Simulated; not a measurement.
Computed results, one entry a study.

BeInH3 (model cell, started as cubic perovskite with Be in the octahedra): relaxing the cell for a phonon run. It takes space group Pm-3m (No. 221, cubic). The conventional cell has a = 3.530 Å, b = 3.530 Å, c = 3.530 Å, α = 90.00°, β = 90.00°, γ = 90.00°. Nearest to In lie 12 H at 2.50 Å. Nearest to Be lie 6 H at 1.77 Å. H has 2 Be at 1.77 Å nearest. Farther neighbours are not listed. The calculation used DFT LDA, scalar-relativistic, plane waves, PAW; PAW set soft_1, with cutoff 420 eV, 12×12×12 k-mesh, Methfessel-Paxton occupations, smearing width 0.2 eV, PAW set soft 1 in one of its runs. The space group after relaxation (within 0.01 Å) is Pm-3m, the lattice constant a is 3.530 Å and the lattice constant b is 3.530 Å. The lattice constant c is 3.530 Å and the volume per atom is 8.80 Å³. It took 3 runs, 5.6 s in all on 4 threads of Arm Neoverse V1, shared host (the runs of this entry). The forces vanish by symmetry and the pressure is 0.000 GPa, within the tolerances set. The cell now holds 8.80 Å³/atom. The relaxation keeps the symmetry of its start, so it says nothing on stability against lower symmetry. The structure was built from a prototype and need not be the compound's stable phase. The PAW files were made for PBE and serve the other functionals too. The starting cell was built on a prototype and not taken from a measurement, so the phase need not exist.

```
In Be H
1.0
     3.53044    0.00000    0.00000
     0.00000    3.53044    0.00000
     0.00000    0.00000    3.53044
In Be H
1 1 3
Direct
  0.00000 0.00000 0.00000
  0.50000 0.50000 0.50000
  0.50000 0.50000 0.00000
  0.50000 0.00000 0.50000
  0.00000 0.50000 0.50000
```

[Logs are printed without paths, hosts, clocks, repeated set-up lines and the standing remarks that a program may print on its own settings, such as how far it seeks lower states.]

[Hosts, paths, dates, database ids (printed as entryN), source tags and the programs' standing remarks are cut or masked in the printed files.]
